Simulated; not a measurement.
**Quasiparticle gap of SnS2/SnS2 (1T bilayer)**

Aim: the quasiparticle gap of SnS2/SnS2 (1T bilayer), starting from LDA.

Program: an electronic-structure code. Level of theory: LDA, then G0W0 on it, plane waves, PAW. Results are calculated unless marked as measured.

Most raw output is cut from this account.

### 1. Set-up

The cell holds 6 atoms: 2 Sn and 4 S. Its edges and angles: a = 3.625 Å, b = 3.625 Å, c = 40.700 Å, α = 90.0°, β = 90.0°, γ = 120.0°. Regions: layer 1 (SnS2), 3 atoms (1 Sn and 2 S); layer 2 (SnS2), 3 atoms (1 Sn and 2 S). Vacuum lies along c.

The structure was relaxed with LDA. The runs that relaxed it are not among those shown. The Coulomb interaction is cut off across the vacuum.

### 2. The LDA band structure

Levels along a band path, at the cheap level, show where the edges lie and whether the meshes to come will hold them.

This step: DFT, LDA, plane waves, PAW; PAW set soft_1.

input.yaml reads:

```yaml
crystal:
  lattice:
    - [3.6253644317, 0.0, 0.0]
    - [-1.8126822159, 3.1396576958, 0.0]
    - [0.0, 0.0, 40.7]
  atoms:
    - { symbol: Sn, position: [0.0, 0.0, 0.4284781192] }
    - { symbol: S, position: [0.3333333333, 0.6666666667, 0.4644978427] }
    - { symbol: S, position: [0.6666666667, 0.3333333333, 0.3925396958] }
    - { symbol: Sn, position: [0.3333333333, 0.6666666667, 0.5715218808] }
    - { symbol: S, position: [0.6666666667, 0.3333333333, 0.6074603042] }
    - { symbol: S, position: [0.0, 0.0, 0.5355021573] }
  periodic: [true, true, false]
kpoints:
  mp_grid: { grid: [6, 6, 1] }
  band_path:
    path:
      - [0, 0, 0]
      - [0.5, 0, 0]
      - [0.3333333333333, 0.3333333333333, 0]
      - [0, 0, 0]
    npoints: 10
hamiltonian:
  xc: lda
  pseudopotentials: { kind: paw, paw: { folder: soft_1 }, xc_functional: pbe }
scf:
  occupations: { method: fermi_dirac, width: 0.02 }
  n_extra_bands: 6
output:
  eigenvalues: true
  write_density: true
  write_potential: true
  elf: true
  volumetric_format: npy
```

On the command line:

```bash
$ dft run input.yaml --threads 4 --pin off --max-ram 17510MiB --backend cpu --events-out ev --progress --plain --runs-dir out
```

It took 7.2 s on 4 threads of Arm Neoverse V1, shared host; peak memory 0.76 GiB; 27 s of CPU time.

This step gave:

```yaml
filled_bands: 26
gap: 1.180 eV
valence_top_at: k = (0.150, 0.000, 0.000)
conduction_bottom_at: M
least_direct_gap: 1.420 eV
cell_height: 40.7 Å
thickness_between_outer_atoms: 8.747 Å
ionisation_potential_top_face: 6.850 eV
electron_affinity_top_face: 5.670 eV
```

The gap is indirect, with the least direct gap 0.24 eV higher.

The electronic bands at the labelled points (eV, zero at the top of the highest nominally filled band):

```
  point  band 23  band 24  band 25  band 26  band 27  band 28  band 29  band 30
      Γ    -0.19    -0.19    -0.11    -0.11     2.17     2.85     3.58     3.70
halfway    -1.02    -0.25    -0.22    -0.06     2.40     2.58     4.65     5.00
      M    -0.96    -0.44    -0.28    -0.24     1.18     1.64     4.45     4.61
halfway    -1.01    -0.96    -0.61    -0.32     2.05     2.48     5.45     5.60
      K    -0.91    -0.82    -0.82    -0.62     2.65     2.65     5.47     5.98
halfway    -1.10    -0.78    -0.69    -0.04     2.74     2.96     5.32     5.52
      Γ    -0.19    -0.19    -0.11    -0.11     2.17     2.85     3.58     3.70
```

Electrostatic potential energy in the ca plane at fractional y = 0.000, with atoms of Sn and S within 0.2 Å of it. With pseudopotentials it is smooth inside the atoms' cores, unlike the true potential.

Ten even steps from '0' (-38 eV) to '9' (0 eV), each cell a mean:
```
99999999999999999999871486158999984000278999
99999999999999999999885111378999997422688889
99999999999999999999887656788999999877877788
99999999999999999998888888888899999998876677
99999999999999999998788888887889999998865677
99999999999999999998888877888899999988876778
99999999999999999999886423578999998756788888
99999999999999999999873142168999996100478899
99999999999999999999861698148999983000178999
```
Columns run along c (16.0 Å, from fractional 0.21 to 0.61 of the cell; values clipped at the 3rd and 97th percentile), rows up along a (3.6 Å). Atoms in or near the plane, at fractional coordinates: Sn at (0.43, 0.00), S at (0.54, 0.00).

Valence density in the ca plane at fractional y = 0.000, with atoms of Sn and S within 0.2 Å of it. It is the smooth field of the valence electrons, not physical close to the nuclei.

Values in units of 1e0 e/Å³, 5 rows by 16 columns, each cell a mean:
```
0.0 0.0 0.0 0.0 0.0 0.0 0.0 0.1 3.2 3.0 0.1 0.1 0.6 0.9 0.4 0.1
0.0 0.0 0.0 0.0 0.0 0.0 0.1 0.2 0.3 0.3 0.2 0.1 0.1 0.3 0.3 0.3
0.0 0.0 0.0 0.0 0.0 0.0 0.1 0.3 0.2 0.2 0.3 0.1 0.0 0.1 0.3 0.4
0.0 0.0 0.0 0.0 0.0 0.0 0.1 0.2 0.5 0.5 0.2 0.1 0.2 0.5 0.3 0.2
0.0 0.0 0.0 0.0 0.0 0.0 0.0 0.1 4.6 4.2 0.1 0.1 0.7 0.8 0.4 0.1
```
Columns run along c (16.0 Å, from fractional 0.21 to 0.61 of the cell), rows up along a (3.6 Å). Atoms in or near the plane, at fractional coordinates: Sn at (0.43, 0.00), S at (0.54, 0.00).

### 3. The quasiparticle correction

G0W0 replaces the xc potential by the self-energy, built once from these orbitals. Only a window of levels is corrected, while the sums run over the empty bands that the input names. This step takes PAW set soft_1 files.

This step: G0W0 on LDA, plane waves, PAW; PAW set soft_1.

input.yaml, the sections that differ from step 2:

```yaml
kpoints:
  mp_grid: { grid: [6, 6, 1] }
scf:
  occupations: { method: fixed }
  convergence: { dr2_threshold: 1.0e-10 }
gw:
  n_empty_bands: 683
  ecut_chi: 75.0
  qp_bands: [v2, c2]
  qp_kpoints: band_edges
  screening: { model: contour_deformation }
# crystal, hamiltonian: as in step 2
# output: removed
```

Elapsed: 10 min, on 4 threads; peak memory 5.3 GiB; 40 min of CPU time.

Numbers from this step:

```yaml
bands_summed: 709
plane_waves_in_the_screening_matrix: 723
q_points_in_the_mesh: 36
g0w0_gap_on_the_mesh: 2.327 eV
k_of_the_valence_top: 0, 0.1667, 0
k_of_the_conduction_bottom: 0, -0.5, 0
starting_gap_on_the_mesh: 1.182 eV
z_at_the_valence_top: 0.7357
z_at_the_conduction_bottom: 0.7708
least_direct_g0w0_gap_on_the_computed_points: 2.596 eV
```

The gap on the mesh goes from 1.18 eV to 2.33 eV, a correction of +1.15 eV. Between the two edge states, bare exchange in place of the xc potential would open the gap by 6.02 eV, and correlation takes back 4.88 eV.

Limits: finite bands, cutoff and mesh; coarse mesh for a sheet; no spin-orbit coupling. v1 is the top filled band, c1 the lowest empty one. The levels before and after the correction (eV, zero at the valence-band top of each column):

```
           conduction bottom  valence top
Kohn-Sham               1.18         0.00
     G0W0               2.33         0.00
```

```
                    level  occupation  energy (eV)
Kohn-Sham  (0 0.167 0) v2           2       -0.128
Kohn-Sham  (0 0.167 0) v1           2        0.000
Kohn-Sham  (0 0.167 0) c1           0        2.888
Kohn-Sham  (0 0.167 0) c2           0        2.969
Kohn-Sham   (0 -0.5 0) v2           2       -0.276
Kohn-Sham   (0 -0.5 0) v1           2       -0.238
Kohn-Sham   (0 -0.5 0) c1           0        1.182
Kohn-Sham   (0 -0.5 0) c2           0        1.645
     G0W0  (0 0.167 0) v2           2       -0.140
     G0W0  (0 0.167 0) v1           2        0.000
     G0W0  (0 0.167 0) c1           0        4.156
     G0W0  (0 0.167 0) c2           0        4.246
     G0W0   (0 -0.5 0) v2           2       -0.380
     G0W0   (0 -0.5 0) v1           2       -0.269
     G0W0   (0 -0.5 0) c1           0        2.327
     G0W0   (0 -0.5 0) c2           0        2.833
```

How the two edges are built up, in eV (the quasiparticle level is the starting level plus Σx plus Σc less Vxc):

```
 run               edge  start      Σx     Σc     Vxc     Z     QP
G0W0        valence top  -6.85  -18.35   1.81  -16.20  0.74  -7.19
G0W0  conduction bottom  -5.67  -10.42  -3.07  -14.30  0.77  -4.86
```

### 4. What spin-orbit coupling does to the gap

Spin-orbit coupling can split or shift the edges; a non-collinear run measures by how much.

This step: DFT, LDA with spin-orbit coupling, plane waves, PAW; PAW set soft_1.

input.yaml, as its differences from that of step 3:

```diff
@@ -15,13 +15,19 @@
   mp_grid: { grid: [6, 6, 1] }
+  band_path:
+    path:
+      - [0.0, 0.0, 0.0]
+      - [0.5, 0.0, 0.0]
+      - [0.3333333333, 0.3333333333, 0.0]
+      - [0.15, 0.0, 0.0]
+    npoints: 1
 hamiltonian:
   xc: lda
-  pseudopotentials: { kind: paw, paw: { folder: soft_1 }, xc_functional: pbe }
+  pseudopotentials: { kind: paw_fr, paw: { folder: soft_1 }, xc_functional: pbe }
 scf:
-  occupations: { method: fixed }
-  convergence: { dr2_threshold: 1.0e-10 }
-gw:
-  n_empty_bands: 683
-  ecut_chi: 75.0
-  qp_bands: [v2, c2]
-  qp_kpoints: band_edges
-  screening: { model: contour_deformation }
+  occupations: { method: fermi_dirac, width: 0.02 }
+  n_extra_bands: 12
+magnetization:
+  noncollinear: true
+  spin_orbit: true
+output:
+  eigenvalues: true
```

Elapsed: 32 s, on 4 threads; peak memory 1.8 GiB.

Numbers from this step:

```yaml
gap: 1.183 eV
valence_top_at: k = (0.150, 0.000, 0.000)
conduction_bottom_at: M
least_direct_gap: 1.413 eV
cell_height: 40.7 Å
thickness_between_outer_atoms: 8.747 Å
ionisation_potential_top_face: 6.846 eV
electron_affinity_top_face: 5.664 eV
```

The gap is that of LDA.

With spin-orbit coupling the LDA gap goes from 1.180 eV to 1.183 eV, a change of +0.003 eV, read at the same corners and edge points and on the mesh. Added to the G0W0 gap, 2.325 eV (2.327 eV on the mesh, less 0.002 eV for edges off it), it gives 2.328 eV.

### 5. Outcome

| Item | Value |
| --- | --- |
| LDA gap | 1.18 eV, indirect |
| G0W0 gap on the mesh | 2.33 eV, from k = (0.000, 0.167, 0.000) to k = (0.000, -0.500, 0.000) |
| with the spin-orbit change | 2.33 eV |
| GW settings | 6×6×1 mesh, 683 empty bands, screening to 75 eV, PAW set soft_1 files |
| known limits | not at the basis limit; coarse mesh for a sheet |

In words: G0W0 changes the gap by +1.15 eV, from 1.18 eV to 2.33 eV on the mesh: the valence edge shifts by −0.33 eV and the conduction edge by +0.81 eV on the run's own scale; in a sheet such absolute shifts are far from their band limit. Z is 0.74 and 0.77 at the edges, as usual for well-defined quasiparticles. The GW step took 10 min, about 86 times the 7.2 s of the LDA step. The run is at finite bands, cutoff and mesh; with a second rung (302 bands and 41 eV gave 2.30 eV, 709 bands and 75 eV 2.33 eV), a line in one over the bands estimates the limit at 2.35 eV on this mesh. The mesh in the plane is coarse for a sheet; gap and any exciton binding can still move on denser ones.

[Paths, hosts, dates, memory and timing lines, banners, echoed tables and standing remarks are left out of the program output.]

[Logs are printed without paths, hosts, clocks, repeated set-up lines and the standing remarks that a program may print on its own settings, such as how far it seeks lower states.]

[Runs of the session that timed out or met a known fault of the program may be left out.]

[Cells called generated may have been cut or substituted from an entry of the Crystallography Open Database or the Materials Project.]

[Hosts, paths, dates, database ids (printed as entryN), source tags and the programs' standing remarks are cut or masked in the printed files.]
